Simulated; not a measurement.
# Hybrid functionals on random alloy of the monoclinic HfO2 with Si on Hf sites line, x = 0.1875 (96 atoms), part 3 of 3

Aim: see how levels and forces of random alloy of the monoclinic HfO2 with Si on Hf sites line, x = 0.1875 (96 atoms) change from semilocal to hybrid functionals, and at what cost.

Kohn-Sham DFT, PBE, PAW (set soft_2), plane waves.

The cell: 26 Hf, 6 Si and 64 O. The host structure and its lattice constant were typed by rule, without a check against the phase diagram. The Brillouin zone is sampled at Γ only, in a cell whose shortest periodic width is 10 Å. The levels lack spin–orbit coupling.

So far. Step 6 (Functional PBEsol): Forces differ from the reference by 60 meV/Å r.m.s., 6.6 % of their size; the pressure by -7.2 GPa and the gap by -0.023 eV. Step 7 (Changed: accuracy = "high"): Forces differ from the reference by 0.018 meV/Å r.m.s., 0.0019 % of their size.

### Step 9. What the reference run shows

With the settings judged, the reference run is read for its physics.

Length of the force by element:

| element | coordination | atoms | mean length of the force (eV/Å) | spread | least | most |
| --- | --- | --- | --- | --- | --- | --- |
| Hf | all | 26 | 1.07 | 0.374 | 0.391 | 1.87 |
| O | all | 64 | 1.38 | 0.925 | 0.101 | 3.91 |
| Si | all | 6 | 2.16 | 0.257 | 1.67 | 2.47 |

Löwdin charges by element (they lack the spilled electrons, 0.035 e an atom on average):

| element | coordination | atoms | mean charge (e) | spread | least | most |
| --- | --- | --- | --- | --- | --- | --- |
| Hf | all | 26 | 1.41 | 0.0115 | 1.40 | 1.44 |
| O | all | 64 | -0.653 | 0.02 | -0.684 | -0.611 |
| Si | all | 6 | 1.40 | 0.0082 | 1.39 | 1.41 |

States in the cell by windows of 1 eV, zero at the Fermi level; the larger projections on atomic orbitals stand beside the total:

| from (eV) | to (eV) | total | O p | Hf d |
| --- | --- | --- | --- | --- |
| -10 | -9 | 0.0 | 0.0 | 0.0 |
| -9 | -8 | 7.5 | 3.7 | 0.5 |
| -8 | -7 | 4.5 | 2.4 | 0.3 |
| -7 | -6 | 23.6 | 16.1 | 4.4 |
| -6 | -5 | 66.1 | 47.1 | 13.4 |
| -5 | -4 | 65.6 | 50.4 | 9.9 |
| -4 | -3 | 72.1 | 60.0 | 7.7 |
| -3 | -2 | 86.9 | 77.2 | 6.2 |
| -2 | -1 | 55.7 | 52.4 | 1.8 |
| -1 | 0 | 1.9 | 1.8 | 0.0 |
| 0 | 1 | 1.0 | 0.3 | 0.1 |
| 1 | 2 | 8.1 | 2.9 | 1.1 |
| 2 | 3 | 2.9 | 1.1 | 0.4 |
| 3 | 4 | 16.9 | 2.0 | 13.4 |
| 4 | 5 | 52.0 | 6.1 | 40.6 |

The curve was stored every 0.10 eV, coarse against its broadening of 0.08 eV, so these counts are rough.

Between -26 and -10 eV lie 492 more states.

The stored curve holds about 876 of the 1084 electrons; the rest, give or take the few that broadening carries across the Fermi level, lie in deeper levels below its range.

The levels nearest the highest filled one (over half full), pooled over k-points and spins:

| level less the highest filled one (eV) | occupation |
| --- | --- |
| -0.550 | 2 |
| -0.425 | 2 |
| -0.396 | 2 |
| -0.371 | 2 |
| -0.331 | 2 |
| 0 | 2 |
| 1.91 | 0 |
| 2.34 | 0 |
| 2.60 | 0 |
| 2.80 | 0 |
| 2.90 | 0 |
| 3.23 | 0 |

Valence density in the bc plane at fractional x = 0.135, with atoms of Hf and Si within 0.2 Å of it. It is the smooth field of the valence electrons, not physical close to the nuclei.

Ten steps, logarithmic in the rise over the least value, from '_' (0 e/Å³) to '@' (30 e/Å³), each cell a mean:
```
__..................::....____........________..........__
__........==++++--......________....................______
____....--##@@@@**--..____________........__......________
______..--##@@@@##--__________________..______..__________
________::++####++::__________________............________
________....::::..........____________................____
..............____....::....________......______..........
++++--........______......::==++--::......________....::==
@@%%**--....____________::++%%%%##==....____________..--##
@@@@##--________________::**@@@@%%++..______________..==##
####==..________________..==####**--..______________..::++
::::....____________........----::..____________..........
__........________........____........__....__..........__
__........--====--......________......::==++==::......____
____....::**%%%%**--..____________..::++%%@@%%++..________
______..--##@@@@##--________________::**@@@@%%++..________
________::++####**::..______________..==**##**--..________
________..::----::........____________..::--::........____
______........____..........______..........____........__
++==--........______......::==++==::......________......--
%%%%**::..______________::++%%@@##==....____________..--##
@@@@##--________________::**@@@@%%++..______________..==%%
####++::________________..==####**--..______________..--**
----::..__________..........::--::..____________........::
```
Columns run along b (10.2 Å), rows up along c (10.5 Å). Atoms in or near the plane, at fractional coordinates: Hf at (0.02, 0.10), Hf at (0.23, 0.35), Hf at (0.02, 0.61), Hf at (0.23, 0.86), Hf at (0.52, 0.10), Hf at (0.73, 0.35), Hf at (0.52, 0.60), Si at (0.73, 0.85).

Electrostatic potential energy in the bc plane at fractional x = 0.135, with atoms of Hf and Si within 0.2 Å of it. With pseudopotentials it is smooth inside the atoms' cores, unlike the true potential.

Values in eV, 13 rows by 16 columns, each cell a mean:
```
 15  14  10  -2   2  13  17  17  15  15  13   5   7  15  17  16
 18  14  -7 -23 -23   3  17  19  18  16  -1 -26 -23   7  17  19
 17  15   2 -17 -13   9  17  18  18  17   7 -15 -11  11  17  18
  5  11  14  13  14  17  16  12   8  12  15  15  16  17  16  11
-23 -13  11  18  19  18  12 -12 -22 -11  12  18  19  18  11 -14
-22 -12  11  17  18  18  11 -15 -23 -14  11  17  18  17  11 -13
  7  11  15  13  14  16  16  10   5  10  14  12  13  16  16  12
 18  15   4 -15 -12   8  17  18  18  15   2 -17 -13   8  17  18
 18  15  -6 -23 -23   1  16  18  18  14  -7 -24 -23   3  17  19
 15  15  10  -3  -1  12  17  16  15  15  10  -1   2  13  17  17
-10   2  14  16  17  17  14   1 -11   1  13  16  17  17  14   1
-22 -17  10  17  18  17  10 -19 -23 -19  10  17  18  17   9 -20
-13   0  13  16  17  17  14  -1 -12  -1  14  17  18  17  13  -2
```
Columns run along b (10.2 Å; values clipped at the 3rd and 97th percentile), rows up along c (10.5 Å). Atoms in or near the plane, at fractional coordinates: Hf at (0.02, 0.10), Hf at (0.23, 0.35), Hf at (0.02, 0.61), Hf at (0.23, 0.86), Hf at (0.52, 0.10), Hf at (0.73, 0.35), Hf at (0.52, 0.60), Si at (0.73, 0.85).

Mean Löwdin charges: Hf +1.41, O -0.65, Si +1.40 e (they miss 0.31 % of the electrons, so they add up to more than the cell's charge).

### Step 10. Local order

Bonds and neighbours are counted at the geometry of the runs.

Density 9.00 g/cm³, 11.21 Å³ an atom.

Pair distribution functions g(r), in bins of 0.2 Å:

| r (Å) | total | O-O | O-Hf | O-Si | Hf-Hf | Hf-Si | Si-Si |
| --- | --- | --- | --- | --- | --- | --- | --- |
| 1.90 | 0.38 | 0.00 | 0.79 | 1.15 | 0.00 | 0.00 | 0.00 |
| 2.10 | 3.18 | 0.00 | 7.37 | 6.33 | 0.00 | 0.00 | 0.00 |
| 2.30 | 1.06 | 0.00 | 2.27 | 2.92 | 0.00 | 0.00 | 0.00 |
| 2.50 | 1.01 | 2.27 | 0.00 | 0.00 | 0.00 | 0.00 | 0.00 |
| 2.70 | 1.08 | 2.43 | 0.00 | 0.00 | 0.00 | 0.00 | 0.00 |
| 2.90 | 1.23 | 2.77 | 0.00 | 0.00 | 0.00 | 0.00 | 0.00 |
| 3.10 | 0.13 | 0.28 | 0.00 | 0.00 | 0.00 | 0.00 | 0.00 |
| 3.30 | 0.61 | 0.50 | 0.00 | 0.00 | 3.64 | 2.95 | 4.30 |
| 3.50 | 1.19 | 0.97 | 0.54 | 0.53 | 4.35 | 5.50 | 2.02 |
| 3.70 | 1.15 | 0.82 | 1.74 | 1.86 | 0.00 | 0.00 | 0.00 |
| 3.90 | 1.52 | 1.25 | 1.36 | 1.24 | 3.40 | 2.70 | 6.34 |
| 4.10 | 0.83 | 1.20 | 0.63 | 0.52 | 0.23 | 0.17 | 0.00 |
| 4.30 | 0.99 | 0.26 | 1.94 | 2.10 | 0.00 | 0.00 | 0.00 |
| 4.50 | 1.27 | 0.61 | 2.10 | 2.06 | 0.69 | 0.55 | 1.16 |
| 4.70 | 0.73 | 1.07 | 0.57 | 0.55 | 0.00 | 0.00 | 0.00 |
| 4.90 | 0.73 | 0.21 | 1.43 | 1.46 | 0.00 | 0.00 | 0.00 |
| 5.10 | 1.04 | 1.56 | 0.27 | 0.25 | 2.14 | 2.12 | 1.81 |
| 5.30 | 1.38 | 2.07 | 0.78 | 0.90 | 0.82 | 1.20 | 0.00 |
| 5.50 | 0.90 | 1.02 | 1.04 | 0.89 | 0.00 | 0.00 | 0.00 |
| 5.70 | 1.15 | 0.91 | 1.11 | 1.20 | 2.08 | 2.50 | 0.74 |
| 5.90 | 0.70 | 0.72 | 0.68 | 0.68 | 0.67 | 0.64 | 0.69 |
| 6.10 | 0.98 | 1.25 | 0.72 | 0.72 | 0.98 | 0.88 | 0.65 |
| 6.30 | 0.95 | 1.36 | 0.45 | 0.50 | 1.31 | 1.11 | 2.41 |
| 6.50 | 1.04 | 0.43 | 1.48 | 1.40 | 1.69 | 1.96 | 1.14 |
| 6.70 | 1.15 | 1.15 | 1.20 | 1.03 | 1.07 | 1.28 | 0.52 |
| 6.90 | 0.84 | 0.32 | 1.51 | 1.68 | 0.11 | 0.06 | 0.00 |
| 7.10 | 0.72 | 0.79 | 0.60 | 0.64 | 0.87 | 1.23 | 0.00 |
| 7.30 | 1.32 | 1.45 | 1.08 | 1.02 | 1.79 | 2.22 | 0.00 |

Local excerpt of 13 atoms (numbers count through the whole input) about O42, which bears the longest force; x, y, z are measured from there.

| atom | x | y | z | distance (Å) | Löwdin charge (e) | Fx | Fy | Fz (eV/Å) |
| --- | --- | --- | --- | --- | --- | --- | --- | --- |
| O42 | 0.00 | 0.00 | 0.00 | 0.00 | -0.63 | 2.03 | 2.97 | -1.53 |
| Hf38 | -1.18 | -1.44 | 0.68 | 1.98 | 1.42 | -0.76 | -0.58 | 0.00 |
| Si61 | 1.66 | 1.11 | 0.27 | 2.01 | 1.41 | -1.62 | 0.83 | -1.46 |
| Si27 | -0.74 | 0.71 | -1.90 | 2.16 | 1.39 | 1.91 | -0.02 | 0.66 |
| O36 | -2.30 | -0.41 | -0.94 | 2.52 | -0.68 | 1.18 | 1.29 | -0.59 |
| O56 | 0.98 | 1.78 | -1.60 | 2.59 | -0.65 | 0.14 | -0.37 | 0.66 |
| O43 | -0.44 | -0.80 | 2.54 | 2.70 | -0.61 | -0.36 | 0.28 | 0.27 |
| O89 | 0.54 | -2.50 | 0.99 | 2.74 | -0.61 | -0.78 | 0.18 | -0.39 |
| O31 | 0.42 | -0.80 | -2.62 | 2.77 | -0.65 | -1.77 | 2.10 | 1.34 |
| O93 | 2.30 | -0.32 | 1.66 | 2.85 | -0.66 | -0.39 | 1.40 | -1.41 |
| O65 | 0.58 | 2.62 | 0.99 | 2.86 | -0.66 | -0.95 | -1.07 | -1.71 |
| O84 | 2.74 | -0.43 | -0.92 | 2.92 | -0.67 | -0.41 | 1.05 | 0.98 |
| O22 | -1.83 | 2.23 | -0.71 | 2.97 | -0.65 | 1.53 | 0.56 | 0.83 |

### Step 11. Summary of results

- free energy per atom: -4677.2869 eV/atom
- density: 9.003 g/cm³
- pressure: 3.132 GPa
- r.m.s. force component: 0.9095 eV/Å
- gap (highest filled to lowest empty level): 1.911 eV
- wall time of the 6 DFT runs: 19 min

What this shows: In order of size, the gap is 1.83 eV (LDA), 1.89 eV (PBEsol), 1.91 eV (PBE), 2.43 eV (r2SCAN) and 3.37 eV (HSE06). Among the changes of functional, dispersion, potentials or spin set against this reference, functional HSE06 moves the forces most, by 117 meV/Å r.m.s. (13 %). The gap changes by +1.46 eV with HSE06.

Between filled and empty levels lie 1.91 eV at Γ alone; the mesh holds the band edges only if they fold onto it, so the gap at this level can be narrower or closed.

Caveats: The geometry was built by rule, was displaced at random and isn't relaxed at this level: its force components are 0.91 eV/Å r.m.s. The pressure of 3.1 GPa belongs to a cell and atoms that aren't relaxed at this level.

Measured cost of this study's runs, whether or not they are used above (SCF and DOS, Hf13Si3O32, 96 atoms, k-mesh 1×1×1), all on 4 threads of Arm Neoverse V1, shared host:

| level | cutoff | runs | wall time |
| --- | --- | --- | --- |
| PBE | 420 eV | 2 | 43 to 54 s each |
| HSE06 | 420 eV | 1 | 14 min |
| r2SCAN | 500 eV | 1 | 77 s |
| LDA | 420 eV | 1 | 40 s |
| PBEsol | 420 eV | 1 | 45 s |

[Logs are printed without paths, hosts, clocks, repeated set-up lines and the standing remarks that a program may print on its own settings, such as how far it seeks lower states.]

[Hosts, paths, dates, database ids (printed as entryN), source tags and the programs' standing remarks are cut or masked in the printed files.]
